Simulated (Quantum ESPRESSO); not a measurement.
# AlNi3: valence-band photoemission, part 2 of 20

Aim: the valence spectrum of AlNi3 from He I to hard X-rays, and which orbitals make each feature.

Quantum ESPRESSO 7.5; DFT, PBE, plane waves, ultrasoft GBRV pseudopotentials, scalar-relativistic (the session's first sound run).

So far: Set-up; The base run: self-consistent run.

### 3. The base run: levels for the DOS

The levels for the density of states are solved on the fixed potential, without another SCF cycle.

nscf.in reads:

```
&control
  calculation = 'nscf'
  prefix = 'pes'
  outdir = './tmp'
  pseudo_dir = './pp'
  verbosity = 'high'
/
&system
  ibrav = 0
  nat = 4
  ntyp = 2
  ecutwfc = 40.0
  ecutrho = 200.0
  occupations = 'smearing'
  nbnd = 42
  smearing = 'fd'
  degauss = 0.00367
  nspin = 2
  starting_magnetization(1) = 0.056
/
&electrons
  conv_thr = 2.4e-08
  mixing_beta = 0.3
  electron_maxstep = 120
  diago_full_acc = .true.
/
ATOMIC_SPECIES
Ni 58.6934 ni_pbe_v1.4.uspp.F.UPF
Al 26.9815 al_pbe_v1.uspp.F.UPF
CELL_PARAMETERS angstrom
 3.523054727 0.000000000 0.000000000
 0.000000000 3.523054727 0.000000000
 0.000000000 0.000000000 3.523054727
ATOMIC_POSITIONS crystal
Ni 0.500000000 0.500000000 0.000000000
Ni 0.500000000 0.000000000 0.500000000
Ni 0.000000000 0.500000000 0.500000000
Al 0.000000000 0.000000000 0.000000000
K_POINTS automatic
16 16 16 0 0 0
```

The run is started by

```bash
OMP_NUM_THREADS=1 mpirun -n 4 pw.x -nk 4 -in nscf.in > nscf.out
```

What it wrote:

```text
[banner, memory and clock lines left out]
Program PWSCF v.7.5 starts

          URL

     Atomic positions and unit cell read from directory:
     ./tmp/pes.save/

     Message from routine setup:
     using ibrav=0 with symmetry is DISCOURAGED, use correct ibrav instead

     G-vector sticks info

     bravais-lattice index     =            0
     lattice parameter (alat)  =       6.6576  a.u.
     unit-cell volume          =     295.0902 (a.u.)^3
     number of atoms/cell      =            4
     number of atomic types    =            2
     number of electrons       =        57.00
     number of Kohn-Sham states=           42
     kinetic-energy cutoff     =      40.0000  Ry
     charge density cutoff     =     200.0000  Ry
     Exchange-correlation= SLA  PW   PBE  PBE
                           (   1   4   3   4   0   0   0)

     celldm(1)=   6.657609  celldm(2)=   0.000000  celldm(3)=   0.000000
     celldm(4)=   0.000000  celldm(5)=   0.000000  celldm(6)=   0.000000

     crystal axes: (cart. coord. in units of alat)
               a(1) = (   1.000000   0.000000   0.000000 )
               a(2) = (   0.000000   1.000000   0.000000 )
               a(3) = (   0.000000   0.000000   1.000000 )

     reciprocal axes: (cart. coord. in units 2 pi/alat)
               b(1) = (  1.000000  0.000000  0.000000 )
               b(2) = (  0.000000  1.000000  0.000000 )
               b(3) = (  0.000000  0.000000  1.000000 )

     PseudoPot. # 1 for Ni read from file:
     ./pp/ni_pbe_v1.4.uspp.F.UPF
     Pseudo is Ultrasoft + core correction, Zval = 18.0
     Generated by new atomic code, or converted to UPF format
     Using radial grid of  865 points,  6 beta functions with:
                l(1) =   0
                l(2) =   0
                l(3) =   1
                l(4) =   1
                l(5) =   2
                l(6) =   2
     Q(r) pseudized with 10 coefficients,  rinner =    0.980   0.980   0.980
                                                       0.980   0.980

     PseudoPot. # 2 for Al read from file:
     ./pp/al_pbe_v1.uspp.F.UPF
     Pseudo is Ultrasoft + core correction, Zval =  3.0
     Generated by new atomic code, or converted to UPF format
     Using radial grid of  893 points,  3 beta functions with:
                l(1) =   0
                l(2) =   1
                l(3) =   2
     Q(r) pseudized with  8 coefficients,  rinner =    0.900   0.900   0.900
                                                       0.900   0.900

     atomic species   valence    mass     pseudopotential
     Ni               18.00    58.69340     Ni( 1.00)
     Al                3.00    26.98150     Al( 1.00)

     Starting magnetic structure
     atomic species   magnetization
     Ni              0.056
     Al              0.000

     48 Sym. Ops., with inversion, found

                                    s                        frac. trans.

      isym =  1     identity

 cryst.   s( 1) = (     1          0          0      )
                  (     0          1          0      )
                  (     0          0          1      )

 cart.    s( 1) = (  1.0000000  0.0000000  0.0000000 )
                  (  0.0000000  1.0000000  0.0000000 )
                  (  0.0000000  0.0000000  1.0000000 )

      isym =  2     180 deg rotation - cart. axis [0,0,1]

 cryst.   s( 2) = (    -1          0          0      )
                  (     0         -1          0      )
                  (     0          0          1      )

 cart.    s( 2) = ( -1.0000000  0.0000000  0.0000000 )
                  (  0.0000000 -1.0000000  0.0000000 )
                  (  0.0000000  0.0000000  1.0000000 )

      isym =  3     180 deg rotation - cart. axis [0,1,0]

 cryst.   s( 3) = (    -1          0          0      )
                  (     0          1          0      )
                  (     0          0         -1      )

 cart.    s( 3) = ( -1.0000000  0.0000000  0.0000000 )
                  (  0.0000000  1.0000000  0.0000000 )
                  (  0.0000000  0.0000000 -1.0000000 )

      isym =  4     180 deg rotation - cart. axis [1,0,0]

 cryst.   s( 4) = (     1          0          0      )
                  (     0         -1          0      )
                  (     0          0         -1      )

 cart.    s( 4) = (  1.0000000  0.0000000  0.0000000 )
                  (  0.0000000 -1.0000000  0.0000000 )
                  (  0.0000000  0.0000000 -1.0000000 )

      isym =  5     180 deg rotation - cart. axis [1,1,0]

 cryst.   s( 5) = (     0          1          0      )
[...]
cart.    s( 5) = (  0.0000000  1.0000000  0.0000000 )
[...]
isym =  6     180 deg rotation - cart. axis [1,-1,0]

 cryst.   s( 6) = (     0         -1          0      )
[...]
cart.    s( 6) = (  0.0000000 -1.0000000  0.0000000 )
[...]
isym =  7      90 deg rotation - cart. axis [0,0,-1]

 cryst.   s( 7) = (     0         -1          0      )
[...]
cart.    s( 7) = (  0.0000000  1.0000000  0.0000000 )
[...]
isym =  8      90 deg rotation - cart. axis [0,0,1]

 cryst.   s( 8) = (     0          1          0      )
[...]
cart.    s( 8) = (  0.0000000 -1.0000000  0.0000000 )
[...]
isym =  9     180 deg rotation - cart. axis [1,0,1]

 cryst.   s( 9) = (     0          0          1      )
[...]
cart.    s( 9) = (  0.0000000  0.0000000  1.0000000 )
[...]
isym = 10     180 deg rotation - cart. axis [-1,0,1]

 cryst.   s(10) = (     0          0         -1      )
[...]
cart.    s(10) = (  0.0000000  0.0000000 -1.0000000 )
[...]
isym = 11      90 deg rotation - cart. axis [0,1,0]

 cryst.   s(11) = (     0          0         -1      )
[...]
cart.    s(11) = (  0.0000000  0.0000000  1.0000000 )
[...]
isym = 12      90 deg rotation - cart. axis [0,-1,0]

 cryst.   s(12) = (     0          0          1      )
[...]
cart.    s(12) = (  0.0000000  0.0000000 -1.0000000 )
[...]
isym = 13     180 deg rotation - cart. axis [0,1,1]

 cryst.   s(13) = (    -1          0          0      )
[...]
cart.    s(13) = ( -1.0000000  0.0000000  0.0000000 )
[...]
isym = 14     180 deg rotation - cart. axis [0,1,-1]

 cryst.   s(14) = (    -1          0          0      )
[...]
cart.    s(14) = ( -1.0000000  0.0000000  0.0000000 )
[...]
isym = 15      90 deg rotation - cart. axis [-1,0,0]

[...]
Computing kpt #:     3  of    83 on this pool

     Computing kpt #:     4  of    83 on this pool

     Computing kpt #:     5  of    83 on this pool

     Computing kpt #:     6  of    83 on this pool

     Computing kpt #:     7  of    83 on this pool

     Computing kpt #:     8  of    83 on this pool

     Computing kpt #:     9  of    83 on this pool

     Computing kpt #:    10  of    83 on this pool

     Computing kpt #:    11  of    83 on this pool

     Computing kpt #:    12  of    83 on this pool

     Computing kpt #:    13  of    83 on this pool

     Computing kpt #:    14  of    83 on this pool

     Computing kpt #:    15  of    83 on this pool

     Computing kpt #:    16  of    83 on this pool

[...]
Computing kpt #:    76  of    83 on this pool

     Computing kpt #:    77  of    83 on this pool

     Computing kpt #:    78  of    83 on this pool

     Computing kpt #:    79  of    83 on this pool

     Computing kpt #:    80  of    83 on this pool

     Computing kpt #:    81  of    83 on this pool

     Computing kpt #:    82  of    83 on this pool

     Computing kpt #:    83  of    83 on this pool

     ethr =  4.21E-11,  avg # of iterations = 20.4

     End of band structure calculation

 ------ SPIN UP ------------

          k = 0.0000 0.0000 0.0000 (  1237 PWs)   bands (ev):

   -87.0082 -86.9748 -86.9748 -47.4594 -47.4594 -47.4594 -47.3796 -47.3796
   -47.3796 -47.3107 -47.3107 -47.3107   5.9716  11.6878  12.4147  12.4147
    12.7878  12.7878  12.7878  14.7900  14.7900  14.7900  15.6215  15.6215
    15.9700  16.1871  16.1871  16.1871  17.0509  17.0509  17.0509  22.9272
    22.9272  23.6916  28.5863  28.5863  28.5863  30.3907  30.3907  30.3907
    31.3277  31.3277

     occupation numbers
     1.0000   1.0000   1.0000   1.0000   1.0000   1.0000   1.0000   1.0000
     1.0000   1.0000   1.0000   1.0000   1.0000   1.0000   1.0000   1.0000
     1.0000   1.0000   1.0000   1.0000   1.0000   1.0000   1.0000   1.0000
     0.9947   0.7088   0.7088   0.7088   0.0000   0.0000   0.0000   0.0000
     0.0000   0.0000   0.0000   0.0000   0.0000   0.0000   0.0000   0.0000
     0.0000   0.0000

          k = 0.0000 0.0000 0.0625 (  1269 PWs)   bands (ev):

   -87.0079 -86.9752 -86.9749 -47.4590 -47.4590 -47.4585 -47.3801 -47.3801
   -47.3800 -47.3122 -47.3114 -47.3114   6.0207  11.7040  12.3850  12.4454
    12.7953  12.7953  12.7989  14.7598  14.7598  14.7760  15.5927  15.6214
    15.9499  16.0402  16.0402  16.1842  16.8409  17.2574  17.2574  22.9220
    23.1061  23.8418  28.3800  28.3800  28.4365  29.9118  29.9118  30.1696
    31.3251  32.1327

     occupation numbers
     1.0000   1.0000   1.0000   1.0000   1.0000   1.0000   1.0000   1.0000
[...]
0.0000   0.0000

          k = 0.0000 0.0000 0.1250 (  1273 PWs)   bands (ev):

[...]
31.3192  33.3729

     occupation numbers
[...]
0.0000   0.0000

          k = 0.0000 0.0000 0.1875 (  1269 PWs)   bands (ev):

[...]
31.3101  34.6496

     occupation numbers
[...]
0.0000   0.0000

          k = 0.0000 0.0000 0.2500 (  1269 PWs)   bands (ev):

[...]
31.2990  35.6759

     occupation numbers
[...]
0.0000   0.0000

          k = 0.0000 0.0000 0.3125 (  1254 PWs)   bands (ev):

[...]
31.2876  35.7252

     occupation numbers
[...]
0.0000   0.0000

          k = 0.0000 0.0000 0.3750 (  1250 PWs)   bands (ev):

[...]
31.6289  34.9992

     occupation numbers
[...]
0.0000   0.0000

          k = 0.0000 0.0000 0.4375 (  1246 PWs)   bands (ev):

[...]
occupation numbers
[...]
k = 0.0000 0.0000-0.5000 (  1238 PWs)   bands (ev):

[...]
occupation numbers
[...]
k = 0.0000 0.0625 0.0625 (  1273 PWs)   bands (ev):

[...]
occupation numbers
[...]
k = 0.0000 0.0625 0.1250 (  1274 PWs)   bands (ev):

[...]
occupation numbers
[...]
k = 0.0000 0.0625 0.1875 (  1273 PWs)   bands (ev):

[...]
occupation numbers
[...]
k = 0.0000 0.0625 0.2500 (  1271 PWs)   bands (ev):

[...]
occupation numbers
[...]
k = 0.0000 0.0625 0.3125 (  1260 PWs)   bands (ev):

[...]
occupation numbers
[...]
k = 0.0000 0.0625 0.3750 (  1260 PWs)   bands (ev):

[...]
occupation numbers
[...]
k = 0.0000 0.0625 0.4375 (  1245 PWs)   bands (ev):

[...]
occupation numbers
[...]
k = 0.0000 0.0625-0.5000 (  1256 PWs)   bands (ev):

[...]
k = 0.0000 0.1250 0.1250 (  1271 PWs)   bands (ev):

[...]
k = 0.0000 0.1250-0.5000 (  1256 PWs)   bands (ev):

[...]
k = 0.0000 0.1875-0.5000 (  1258 PWs)   bands (ev):

[...]
k = 0.0000 0.2500-0.5000 (  1260 PWs)   bands (ev):

[...]
k = 0.0000 0.3125-0.5000 (  1262 PWs)   bands (ev):

[...]
k = 0.0000 0.3750-0.5000 (  1266 PWs)   bands (ev):

[...]
k = 0.0000 0.4375-0.5000 (  1262 PWs)   bands (ev):

[...]
k = 0.0000-0.5000-0.5000 (  1260 PWs)   bands (ev):

[...]
1.0000   1.0000   1.0000   1.0000   1.0000   1.00
[... cut ...]
-46.9904 -46.9566 -46.9525   8.6226   9.3901  12.7328  13.1379
[...]
k = 0.0625 0.1250-0.5000 (  1258 PWs)   bands (ev):

[...]
k = 0.0625 0.1875 0.4375 (  1258 PWs)   bands (ev):

[...]
k = 0.0625 0.1875-0.5000 (  1264 PWs)   bands (ev):

[...]
k = 0.0625 0.2500 0.2500 (  1270 PWs)   bands (ev):

[...]
k = 0.0625 0.2500 0.3125 (  1261 PWs)   bands (ev):

[...]
occupation numbers
[...]
k = 0.0625 0.2500 0.3750 (  1256 PWs)   bands (ev):

[...]
occupation numbers
[...]
k = 0.0625 0.2500 0.4375 (  1263 PWs)   bands (ev):

[...]
occupation numbers
[...]
k = 0.0625 0.2500-0.5000 (  1260 PWs)   bands (ev):

[...]
occupation numbers
[...]
0.0000   0.0000

          k = 0.0625 0.3125 0.3125 (  1265 PWs)   bands (ev):

[...]
32.4726  33.3583

     occupation numbers
[...]
0.0000   0.0000

          k = 0.0625 0.3125 0.3750 (  1266 PWs)   bands (ev):

[...]
31.8171  33.6265

     occupation numbers
[...]
0.0000   0.0000

          k = 0.0625 0.3125 0.4375 (  1259 PWs)   bands (ev):

[...]
32.6419  33.6938

     occupation numbers
[...]
0.0000   0.0000

          k = 0.0625 0.3125-0.5000 (  1260 PWs)   bands (ev):

   -86.6413 -86.6352 -86.6290 -47.1316 -47.0971 -47.0900 -47.0755 -47.0653
   -47.0308 -47.0247 -46.9686 -46.9264   9.5063  10.3595  12.1649  13.0387
    13.1697  13.6576  13.7851  13.8912  14.4004  14.4386  14.9184  15.0127
    15.2676  15.4007  15.5000  15.8239  15.9642  18.1157  18.1685  22.3935
    23.0770  24.9059  26.3971  26.9659  28.4516  29.3140  30.0337  30.8165
    32.8629  34.3106

     occupation numbers
     1.0000   1.0000   1.0000   1.0000   1.0000   1.0000   1.0000   1.0000
     1.0000   1.0000   1.0000   1.0000   1.0000   1.0000   1.0000   1.0000
     1.0000   1.0000   1.0000   1.0000   1.0000   1.0000   1.0000   1.0000
     1.0000   1.0000   1.0000   0.9997   0.9
```

Elapsed: 32 s, on 4 MPI ranks of Arm Neoverse V2, shared host.

[end of part 2 of 20]

[Logs are printed without paths, hosts, clocks, repeated set-up lines and the standing remarks that a program may print on its own settings, such as how far it seeks lower states.]

[Hosts, paths, dates, database ids (printed as entryN), source tags and the programs' standing remarks are cut or masked in the printed files.]

[Maps of the electrostatic potential energy from the unnamed code leave out the sawtooth potential of an applied field or a dipole correction, so their vacuum need not be flat; work functions include it.]

[Peak lists hold at most the 14 tallest peaks of each spectrum; further lines can be left out.]
